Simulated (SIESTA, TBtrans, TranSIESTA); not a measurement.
# 5 layers of Ta in Cu(111), on the host's in-plane sites (partly relaxed at zero bias, lead layers held): electron transport, part 2 of 4

Aim: how much does the transmission of 5 layers of Ta in Cu(111), on the host's in-plane sites (partly relaxed at zero bias, lead layers held) hang on the level of theory, and what does each level cost? The current runs along the third cell vector; the first and last atoms are layers of the leads.

SIESTA 5.4.2, TranSIESTA 5.4.2 and TBtrans 5.4.2; PBE, numerical atomic orbitals (DZP), PseudoDojo norm-conserving files converted to PSML; periodic bulk run (the session's first sound run).

So far. Step 2 (Relaxing the channel): One of the self-consistent cycles on the way hit its cap; the geometry one move past that of the least force is carried on. Step 3 (One principal layer of the lead): SIESTA lists orbital radii in bohr. The longest on the lead's atoms, 6.29 bohr, is 3.33 Å, so two such orbitals overlap up to 6.66 Å; the nearest atoms of layers two apart are 8.54 Å apart. The projectors of the pseudopotentials let the Hamiltonian reach a little farther than the overlap.

In doubt: a PseudoDojo file used here is known to give poor structures and forces, which bears on pressures, cells, forces and phonons.

**4. Self-consistent junction, 0 V**

This step: PBE, numerical atomic orbitals (DZP), PseudoDojo norm-conserving files converted to PSML; open system by non-equilibrium Green functions (TranSIESTA 5.4.2).

System of this step: 5 layers of Ta in Cu(111), on the host's in-plane sites as built, then partly relaxed. The cell holds 18 atoms: 13 Cu and 5 Ta. Cell: a = 2.574 Å, b = 2.574 Å, c = 43.266 Å, α = 90.0°, β = 90.0°, γ = 60.0°. Regions: left electrode layer, 3 atoms (3 Cu); scattering region, 12 atoms (7 Cu and 5 Ta); right electrode layer, 3 atoms (3 Cu). The structure's axis is c.

Now the junction itself. A periodic cycle gives a start, then the density is found from Green functions with open boundaries, summed on a complex contour that starts below the deepest valence shell.

The input, DEV.fdf:

```
SystemLabel DEV
NumberOfAtoms 18
NumberOfSpecies 2
%block ChemicalSpeciesLabel
  1 29 Cu
  2 73 Ta
%endblock ChemicalSpeciesLabel
LatticeConstant 1.0 Ang
%block LatticeVectors
  2.573869 0.000000 0.000000
  1.286934 2.229036 0.000000
  0.000000 0.000000 43.266182
%endblock LatticeVectors
AtomicCoordinatesFormat Ang
%block AtomicCoordinatesAndAtomicSpecies
  0.000000 0.000000 1.050777 1
  1.286934 0.743012 3.152332 1
  2.573869 1.486024 5.253887 1
  0.000000 0.000000 7.353532 1
  1.286932 0.743011 9.489441 1
  2.573885 1.486033 11.645349 1
  -0.000004 -0.000002 14.277767 2
  1.286933 0.743012 17.397568 2
  2.573869 1.486024 20.582268 2
  0.000001 0.000000 23.766807 2
  1.286938 0.743014 26.886767 2
  2.573855 1.486016 29.515553 1
  0.000002 0.000001 31.674961 1
  1.286934 0.743012 33.810911 1
  2.573868 1.486024 35.910680 1
  0.000000 0.000000 38.012294 1
  1.286934 0.743012 40.113849 1
  2.573869 1.486024 42.215404 1
%endblock AtomicCoordinatesAndAtomicSpecies
XC.Functional GGA
XC.Authors PBE
PAO.BasisSize DZP
PAO.EnergyShift 0.01 Ry
PAO.SplitNorm 0.15
Mesh.Cutoff 300 Ry
ElectronicTemperature 300 K
Spin non-polarized
MaxSCFIterations 200
SCF.MustConverge true
SCF.DM.Tolerance 0.002
SCF.H.Tolerance 0.03 eV
TS.SCF.DM.Tolerance 0.0001
TS.SCF.H.Tolerance 2.205e-04 Ry
SCF.Mixer.Method Pulay
SCF.Mixer.Weight 0.05
SCF.Mixer.History 10
WriteMullikenPop 1
%block kgrid.MonkhorstPack
  10 0 0 0.0
  0 10 0 0.0
  0 0 2 0.0
%endblock kgrid.MonkhorstPack
%block TS.Elecs
  Left
  Right
%endblock TS.Elecs
%block TS.Elec.Left
  HS ELEC.TSHS
  DM-init bulk
  chemical-potential Left
  semi-inf-direction -A3
  electrode-position 1
  bulk true
  Eta 0.0001 eV
  Out-of-core true
  tbt.Out-of-core false
%endblock TS.Elec.Left
%block TS.Elec.Right
  HS ELEC.TSHS
  DM-init bulk
  chemical-potential Right
  semi-inf-direction +A3
  electrode-position end -1
  bulk true
  Eta 0.0001 eV
  Out-of-core true
  tbt.Out-of-core false
%endblock TS.Elec.Right
%block TS.ChemPots
  Left
  Right
%endblock TS.ChemPots
%block TS.ChemPot.Left
  mu V/2
  contour.eq
    begin
      C-Left
      T-Left
    end
%endblock TS.ChemPot.Left
%block TS.Contour.C-Left
  part circle
  from -130.0 eV + V/2 to -10 kT + V/2
  points 40
  method g-legendre
%endblock TS.Contour.C-Left
%block TS.Contour.T-Left
  part tail
  from prev to inf
  points 10
  method g-fermi
%endblock TS.Contour.T-Left
%block TS.ChemPot.Right
  mu -V/2
  contour.eq
    begin
      C-Right
      T-Right
    end
%endblock TS.ChemPot.Right
%block TS.Contour.C-Right
  part circle
  from -130.0 eV - V/2 to -10 kT - V/2
  points 40
  method g-legendre
%endblock TS.Contour.C-Right
%block TS.Contour.T-Right
  part tail
  from prev to inf
  points 10
  method g-fermi
%endblock TS.Contour.T-Right
TS.Elecs.Neglect.Principal true
TS.Contours.Eq.Pole 2.5 eV
%block TS.Contours.nEq
  neq
%endblock TS.Contours.nEq
%block TS.Contour.nEq.neq
  part line
  from -|V|/2 - 5 kT to |V|/2 + 5 kT
  delta 0.02 eV
  method mid-rule
%endblock TS.Contour.nEq.neq
Diag.ParallelOverK true
SaveElectrostaticPotential true
DM.UseSaveDM true
SolutionMethod transiesta
TS.Voltage 0 eV
TS.SCF.dQ.Converge false
TS.Contours.nEq.Eta 0.005 eV
```

Run with:

```bash
$ OMP_NUM_THREADS=1 mpirun -n 4 siesta DEV.fdf > dzp.scf0.out
```

The log of the run:

```text
[set-up: chosen lines alone; mixer, timer, moment and ruler lines and repeats of a warning are left out throughout]
                           *  WELCOME TO SIESTA  *
reinit: Reading from file DEV.fdf
reinit: System Label: DEV
Semicore shell(s) with  8 electrons included in the valence for Cu
Semicore shell(s) with  8 electrons included in the valence for Ta
# WARNING: This information might be incomplete!
siesta: System type = bulk
initatomlists: Number of atoms, orbitals, and projectors:     18   342   394
redata: Spin configuration                          = none
redata: Mesh Cutoff                                 =   300.0000 Ry
redata: Max. number of SCF Iter                     =      200
Total number of electrons:   312.000000
siesta: k-grid: Number of k-points = 116
Electrode: Left has very few k-points in the semi-infinite direction, at least 20 is recommended.
ts: Voltage                                         =    0.0000 Volts
ts: Electronic temperature                          =  300.000000 K
ts: Solution method                                 =    BTD
ts:           >> Electrodes <<
ts: >> Left
ts:   Semi-infinite direction for electrode         = negative wrt. E3
ts:   Chemical shift                                =    0.000000 eV
ts:   Electronic temperature                        =  300.000000 K
ts:   Bulk H, S in electrode region                 =    T
ts: >> Right
ts:   Semi-infinite direction for electrode         = positive wrt. E3
ts:   Chemical shift                                =    0.000000 eV
ts:   Electronic temperature                        =  300.000000 K
ts:   Bulk H, S in electrode region                 =    T
ts:            >> Residual contour <<
ts:    Number of poles                              =   16
ts:          >> Equilibrium contour <<
 Left principal cell is perfect!
 Right principal cell is perfect!
Attempting to read DM, EDM from TSDE file... Failed...
Attempting to read DM from file... Failed...
transiesta: Initialization run using siesta
InitMesh: MESH = 24 x 24 x 480 = 276480
InitMesh: Mesh cutoff (required, used) =   300.000   320.398 Ry
[...]
iscf     Eharris(eV)        E_KS(eV)     FreeEng(eV)     dDmax    Ef(eV) dHmax(eV)
   scf:    1    21365.085903   -43520.070283   -43520.167659  3.104005  2.933539**********
   scf:    2  2554187.453424   707159.913408   707159.905616513.115107 62.817522**********
   scf:    3  -244540.374928    42865.515728    42865.504833511.495834  8.259373**********
   scf:    4  -105078.742833   -46094.249318   -46094.260020 14.315360  7.850867**********
   scf:    5   -83861.829110   -69016.382694   -69016.404230  2.102280  4.525074**********
   scf:    6   -74184.317201   -71845.563416   -71845.586992  0.217502  3.714163**********
   scf:    7   213846.141168     8872.447274     8872.376034  9.361320 -0.555639**********
   scf:    8   -47244.026749   -23605.776965   -23605.861469  6.109099 -1.888663**********
   scf:    9   -74627.894925   -52161.027361   -52161.079112  1.505606 -1.753345**********
   scf:   10   -44305.459735   -48316.254541   -48316.310554  0.262736 -1.985567**********
   scf:   11   -66622.505599   -58178.331115   -58178.372941  1.090836 -2.321431**********
   scf:   12   -37143.127721   -49306.667896   -49306.754277  1.156861 -0.016610**********
[... 128 further cycles ...]
ts-scf:  102   -84644.599234   -84644.579950   -84644.579950  0.001703 -2.592848  0.037649
ts-q:         D        E1        C1        E2        C2         dQ
ts-q:   197.757    56.763     0.244    56.763     0.236  0.577E-03
ts-scf:  103   -84644.601526   -84644.590636   -84644.590636  0.001633 -2.592848  0.059465
ts-q:   197.757    56.763     0.244    56.763     0.236 -0.390E-03
ts-scf:  104   -84644.487195   -84644.539321   -84644.539321  0.001225 -2.592848  0.042004
ts-q:   197.756    56.763     0.244    56.763     0.236 -0.224E-03
ts-scf:  105   -84644.544563   -84644.541876   -84644.541876  0.001366 -2.592848  0.038330
ts-q:   197.756    56.763     0.244    56.763     0.236 -0.441E-04
ts-scf:  106   -84644.558526   -84644.550130   -84644.550130  0.000319 -2.592848  0.015811
ts-q:   197.756    56.763     0.244    56.763     0.236 -0.597E-05
ts-scf:  107   -84644.543887   -84644.546993   -84644.546993  0.000219 -2.592848  0.014492
ts-q:   197.757    56.763     0.244    56.763     0.236 -0.269E-04
ts-scf:  108   -84644.538857   -84644.542934   -84644.542934  0.000504 -2.592848  0.020105
ts-q:   197.757    56.763     0.244    56.763     0.236  0.760E-05
ts-scf:  109   -84644.550231   -84644.546569   -84644.546569  0.000341 -2.592848  0.013910
ts-q:   197.757    56.763     0.244    56.763     0.236  0.125E-03
ts-scf:  110   -84644.558582   -84644.552529   -84644.552529  0.000383 -2.592848  0.004358
ts-q:   197.757    56.763     0.244    56.763     0.236  0.110E-03
ts-scf:  111   -84644.549756   -84644.551148   -84644.551148  0.000091 -2.592848  0.005988
ts-q:   197.757    56.763     0.244    56.763     0.236  0.141E-03
ts-scf:  112   -84644.550726   -84644.550925   -84644.550925  0.000086 -2.592848  0.003944
ts-q:   197.757    56.763     0.244    56.763     0.236  0.140E-03
ts-scf:  113   -84644.552746   -84644.551836   -84644.551836  0.000066 -2.592848  0.001362
SCF Convergence by DM+H criterion
max |DM_out - DM_in|         :     0.0000659150
max |H_out - H_in|      (eV) :     0.0013618987
     Q(TS) - Q(dev)          :     0.0001395576
SCF cycle converged after 113 iterations
[...]
siesta: E_KS(eV) =           -75905.0157
[...]
Max    0.608543    constrained
[...]
Max    0.608543    constrained
[...]
transiesta: Charge distribution, target =    312.00000
Total charge                  [Q]  :    312.00014
Device                        [D]  :    197.75689
Left                          [E1] :    56.76342
Left                 / device [C1] :     0.24367
Right                         [E2] :    56.76342
Right                / device [C2] :     0.23616
Other                         [O]  :      0.23658
Excess charge                [dQ]  :  1.39558E-04
[...]
siesta: Final energy (eV):
siesta:  Band Struct. =  -11401.482377
siesta:       Kinetic =   33122.379314
siesta:       Hartree =  158868.131499
siesta:         Edftu =       0.000000
siesta:       Eso     =       0.000000
siesta:    Ext. field =       0.000000
siesta:         Exch. =   -9713.930509
siesta:         Corr. =    -554.662428
siesta:     Bulk bias =       0.000000
siesta:   Exch.-corr. =  -10268.592937
siesta:  Ion-electron = -352334.366944
siesta:       Ion-ion =   94707.433378
siesta:       Ekinion =       0.000000
siesta: D3 dispersion =       0.000000
siesta:         Total =  -75905.015690
ts:         E-dN  =       0.000000
ts:     Band Stru =   -7026.922836
ts:       Kinetic =   18934.839502
ts:      Ion-elec = -346886.363277
ts:         Total =  -84644.551836
siesta:         Fermi =      -2.592848
siesta: Atomic forces (eV/Ang):
siesta:      1   -0.000000   -0.000000   -0.001486
siesta:      2   -0.000002   -0.000001   -0.018346
siesta:      3   -0.000036   -0.000022    0.369068
siesta:      4    0.000005    0.000003   -0.060606
siesta:      5    0.000011    0.000006    0.106370
siesta:      6   -0.000039   -0.000021    0.608543
siesta:      7   -0.000028   -0.000016    0.354541
siesta:      8    0.000000    0.000000   -0.014254
siesta:      9   -0.000000   -0.000000   -0.002007
siesta:     10    0.000000   -0.000000    0.012593
siesta:     11    0.000029    0.000016   -0.362713
siesta:     12    0.000049    0.000030   -0.588371
siesta:     13   -0.000008   -0.000004   -0.109513
siesta:     14    0.000007    0.000004   -0.050871
siesta:     15   -0.000016   -0.000003   -0.053402
siesta:     16    0.000038    0.000015   -0.188265
siesta:     17    0.000008    0.000004    0.000601
siesta:     18    0.000000   -0.000000    0.001834
siesta: ----------------------------------------
siesta:    Tot    0.000019    0.000011    0.003714
[...]
WARNING: BASIS_ENTHALPY and BASIS_HARRIS_ENTHALPY files are deprecated. They will be removed in future releases.
[...]
Mulliken Atomic Populations:
Atom #   charge [q] valence [e]  Species
     1    -0.000000   19.000000  Cu
     2     0.000252   18.999748  Cu
     3    -0.003799   19.003799  Cu
     4    -0.002767   19.002767  Cu
     5     0.001016   18.998984  Cu
     6    -0.080475   19.080475  Cu
     7     0.083015   12.916985  Ta
     8     0.001264   12.998736  Ta
     9     0.002790   12.997210  Ta
    10     0.001441   12.998559  Ta
    11     0.082849   12.917151  Ta
    12    -0.080934   19.080934  Cu
    13     0.001842   18.998158  Cu
    14    -0.004461   19.004461  Cu
    15    -0.002386   19.002386  Cu
    16     0.000049   18.999951  Cu
    17     0.000163   18.999837  Cu
    18    -0.000000   19.000000  Cu
--------------------
 Total    -0.000140
[...]
Job completed
Job completed
```

Elapsed: 15 min, on 4 MPI ranks of Arm Neoverse V1, shared host; peak memory 0.98 GiB.

Numbers from this step:

```
orbitals                         : 342
excess charge of the open region : 1.40e-4 e
```

The open region is not held to a fixed charge; it ends 1.4e-4 electron over neutrality, which is small. The largest force on an atom between the electrode layers and over 3 Å from them is 0.61 eV/Å.

**5. Transmission at zero bias**

This step: PBE, numerical atomic orbitals (DZP), PseudoDojo norm-conserving files converted to PSML; open system by non-equilibrium Green functions (TBtrans 5.4.2).

T(E) comes from the Green function of the saved Hamiltonian with both leads attached, energy by energy.

The input, TBT.fdf:

```
TS.Voltage 0 eV
%block TBT.k
  20 0 0 0.0
  0 20 0 0.0
  0 0 1 0.0
%endblock TBT.k
%block TBT.Contour.line
  from -0.62 eV to 0.62 eV
  delta 0.04 eV
  method mid-rule
%endblock TBT.Contour.line
TBT.T.Bulk true
TBT.DOS.Gf true
TBT.T.Eig 0
TBT.Elecs.Eta 0.0001 eV
%include DEV.fdf
```

Run with:

```bash
$ OMP_NUM_THREADS=1 mpirun -n 4 tbtrans TBT.fdf > dzp.tbt0.out
```

The log of the run:

```text
[set-up: chosen lines alone; mixer, timer, moment and ruler lines and repeats of a warning are left out throughout]
                           *  WELCOME TO TBtrans  *
reinit: Reading from file TBT.fdf
reinit: System Label: DEV
tbt: Number of transport k-points = 202
tbt: Electronic temperature (reference)             =  300.0000 K
tbt: No applied bias
tbt:           >> Electrodes <<
tbt: >> Left
tbt:   Chemical shift                               =    0.000000 eV
tbt:   Electronic temperature                       =  300.000000 K
tbt:   Electrode self-energy imaginary Eta          =  0.1000E-03 eV
tbt: >> Right
tbt:   Chemical shift                               =    0.000000 eV
tbt:   Electronic temperature                       =  300.000000 K
tbt:   Electrode self-energy imaginary Eta          =  0.1000E-03 eV
ts:              >> TBtrans contour <<
 Left principal cell is perfect!
 Right principal cell is perfect!
Region (12): [A]-device
  [ 4 -- 15 ]
  [ 1 -- 3 ]
  [ 4 -- 6 ]
  [ 16 -- 18 ]
  [ 13 -- 15 ]
Region (6): [TRI] device region
tbt: [memory] sum of electrode and sparse: 6.793 MB
tbt: Estimated file size of DEV.TBT.nc: 8.253 MB
[...]
Currents (ensure entire Fermi function window):
Left -> Right, V [V] / I [A]:  0.00000     V /  0.00000     A
Left -> Right, V [V] / P [W]:  0.00000     V /  0.00000     W
```

Run time: 45 s. Hardware: 4 MPI ranks; peak memory 0.18 GiB.

Numbers from this step:

```
transmission at the Fermi level : 0.3688
open channels of the lead       : 0.8022
conductance                     : 0.3647 G₀
conductance per area            : 4.93e14 S/m²
```

One spin. Table of transmission by energy, zero at the Fermi level:

```tsv
energy (eV)	transmission
-0.600	0.278
-0.560	0.281
-0.520	0.276
-0.480	0.308
-0.440	0.358
-0.400	0.339
-0.360	0.325
-0.320	0.344
-0.280	0.413
-0.240	0.428
-0.200	0.416
-0.160	0.396
-0.120	0.420
-0.080	0.401
-0.040	0.360
0.000	0.369
0.040	0.350
0.080	0.358
0.120	0.341
0.160	0.372
0.200	0.362
0.240	0.358
0.280	0.370
0.320	0.373
0.360	0.379
0.400	0.384
0.440	0.417
0.480	0.412
0.520	0.410
0.560	0.414
0.600	0.425
```

At the mean Fermi level; k in fractions of b1, b2. Transmission by k, the first 40 of 202 rows:

```tsv
k1	k2	weight	t
-0.45	1.74e-17	0.005	0.6389
-0.4	3.68e-18	0.005	0.9539
-0.35	-1.00e-17	0.005	0.9656
-0.3	1.25e-17	0.005	0.5174
-0.25	1.56e-17	0.005	6.59e-4
-0.2	1.84e-18	0.005	0.006117
-0.15	6.27e-18	0.005	3.64e-5
-0.1	9.21e-19	0.005	5.53e-6
-0.05	4.61e-19	0.005	8.98e-15
0	0	0.0025	3.50e-15
0.5	-3.11e-17	0.0025	0.01611
-0.45	0.05	0.005	0.1064
-0.4	0.05	0.005	0.9803
-0.35	0.05	0.005	0.9998
-0.3	0.05	0.005	0.7896
-0.25	0.05	0.005	0.1632
-0.2	0.05	0.005	0.1018
-0.15	0.05	0.005	1.74e-5
-0.1	0.05	0.005	1.84e-5
-0.05	0.05	0.005	6.71e-13
0	0.05	0.005	8.98e-15
0.05	0.05	0.005	8.98e-15
0.1	0.05	0.005	6.70e-13
0.15	0.05	0.005	1.84e-5
0.2	0.05	0.005	1.74e-5
0.25	0.05	0.005	0.1017
0.3	0.05	0.005	0.1633
0.35	0.05	0.005	0.7896
0.4	0.05	0.005	0.9998
0.45	0.05	0.005	0.9802
0.5	0.05	0.005	0.1064
-0.45	0.1	0.005	0.004159
-0.4	0.1	0.005	0.7582
-0.35	0.1	0.005	0.9881
-0.3	0.1	0.005	0.9011
-0.25	0.1	0.005	0.3684
-0.2	0.1	0.005	0.1133
-0.15	0.1	0.005	1.43e-5
-0.1	0.1	0.005	4.14e-6
-0.05	0.1	0.005	1.84e-5
```

Mulliken DOS an atom, one spin over height of the atomic layer and energy from the Fermi level.

Ten even steps from '0' (0.10 states/eV) to '9' (1.55 states/eV), each cell a mean:
```
000000000000
000000000000
000000000000
000000000000
000000000000
000000000000
000000000000
000110110000
000110110000
000100010000
000111110000
000111110000
000111210000
000221220000
000325230000
000359530000
000248420000
000000000000
000101010000
000100010000
000000000000
000100010000
```
Columns: height of the atomic layer (Å) from 7.35 to 35.9 (not evenly spaced); rows upwards: energy from the Fermi level (eV) from -0.6 to 0.6.

One spin. The open channels of the lead by energy, zero at the Fermi level:

energy (eV), open channels of the lead and a bar from the least value:
```
   -0.600      0.712 
   -0.560      0.712 
   -0.480      0.727 ###
   -0.440      0.727 ###
   -0.360      0.727 ###
   -0.320      0.757 ########
   -0.240      0.802 ################
   -0.200      0.802 ################
   -0.160      0.802 ################
   -0.080      0.802 ################
   -0.040      0.802 ################
    0.000      0.802 ################
    0.040      0.802 ################
    0.080      0.802 ################
    0.160      0.787 ##############
    0.200      0.787 ##############
    0.240      0.787 ##############
    0.320      0.787 ##############
    0.360      0.787 ##############
    0.440      0.817 ###################
    0.480      0.817 ###################
    0.560      0.817 ###################
    0.600      0.877 ##############################
```

One spin; device region. The density of states, device by energy, zero at the Fermi level; read off at these points:

```tsv
energy (eV)	density of states, device (states/eV)
-0.600	2.09
-0.560	2.35
-0.520	1.91
-0.480	2.30
-0.440	2.75
-0.400	2.42
-0.360	1.91
-0.320	2.08
-0.280	9.99
-0.240	2.86
-0.200	5.10
-0.160	2.93
-0.120	3.63
-0.080	2.81
-0.040	2.36
0.000	2.72
0.040	2.18
0.080	2.29
0.120	1.92
0.160	2.52
0.200	2.32
0.240	1.60
0.280	1.99
0.320	1.47
0.360	1.44
0.400	1.45
0.440	1.80
0.480	1.62
0.520	1.56
0.560	1.57
0.600	1.83
```

The conductance is 0.365 G0. By hand: With G0 = 2e²/h = 77.48 µS, G = 0.365 × 77.48 µS = 28.3 µS, a resistance of 35.4 kΩ a cell. Per area that is a resistance of 0.00203 Ω µm², or 1.11 fΩ m² once the contact resistance of the lead's 0.8022 channels (thermal mean) is taken off.

**6. The junction at zero bias, case periodic cell**

This step: PBE, numerical atomic orbitals (DZP), PseudoDojo norm-conserving files converted to PSML; periodic run of the junction (SIESTA 5.4.2).

Changed here: periodic cell. A periodic run needs no contour and no self-energies in its cycle; at zero bias it agrees with the open one where the leads screen well.

DEV.fdf: that of step 4 with these lines changed.

```diff
@@ -44,6 +44,4 @@
 SCF.MustConverge true
-SCF.DM.Tolerance 0.002
-SCF.H.Tolerance 0.03 eV
-TS.SCF.DM.Tolerance 0.0001
-TS.SCF.H.Tolerance 2.205e-04 Ry
+SCF.DM.Tolerance 0.0001
+SCF.H.Tolerance 0.001 eV
 SCF.Mixer.Method Pulay
@@ -141,5 +139,3 @@
 DM.UseSaveDM true
-SolutionMethod transiesta
-TS.Voltage 0 eV
-TS.SCF.dQ.Converge false
-TS.Contours.nEq.Eta 0.005 eV
+SolutionMethod diagon
+TS.HS.Save true
```

Run with:

```bash
$ OMP_NUM_THREADS=1 mpirun -n 4 siesta DEV.fdf > periodic.scf0.out
```

The log of the run:

```text
[...]
initatomlists: Number of atoms, orbitals, and projectors:     18   342   394
siesta: k-grid: Number of k-points = 116
Attempting to read DM from file... Failed...
InitMesh: MESH = 24 x 24 x 480 = 276480
[...]
iscf     Eharris(eV)        E_KS(eV)     FreeEng(eV)     dDmax    Ef(eV) dHmax(eV)
[...]
scf:   49   -75905.047340   -75905.047342   -75905.064359  0.000115 -1.763768  0.002088
   scf:   50   -75905.047338   -75905.047340   -75905.064359  0.000042 -1.763864  0.001114
   scf:   51   -75905.047338   -75905.047339   -75905.064359  0.000005 -1.763875  0.001199
   scf:   52   -75905.047339   -75905.047339   -75905.064359  0.000010 -1.763902  0.000636
[...]
SCF Convergence by DM+H criterion
max |DM_out - DM_in|         :     0.0000102159
max |H_out - H_in|      (eV) :     0.0006358607
SCF cycle converged after 52 iterations
siesta:         Total =  -75905.047339
siesta:         Fermi =      -1.763902
Job completed
```

Elapsed: 5.4 min, on 4 MPI ranks; peak memory 0.98 GiB.

Counted from each run's Fermi level, the end layer's on-site energies lie 0.013 eV from those of the bulk electrode, a small step on average. The largest force on an atom between the electrode layers is 0.61 eV/Å.

(Part 2 of 4 ends here.)

[Logs are printed without paths, hosts, clocks, repeated set-up lines and the standing remarks that a program may print on its own settings, such as how far it seeks lower states.]

[Hosts, paths, dates, database ids (printed as entryN), source tags and the programs' standing remarks are cut or masked in the printed files.]

[The hand estimate by Mott's formula is printed only where it lies within 25 % of the full integral.]
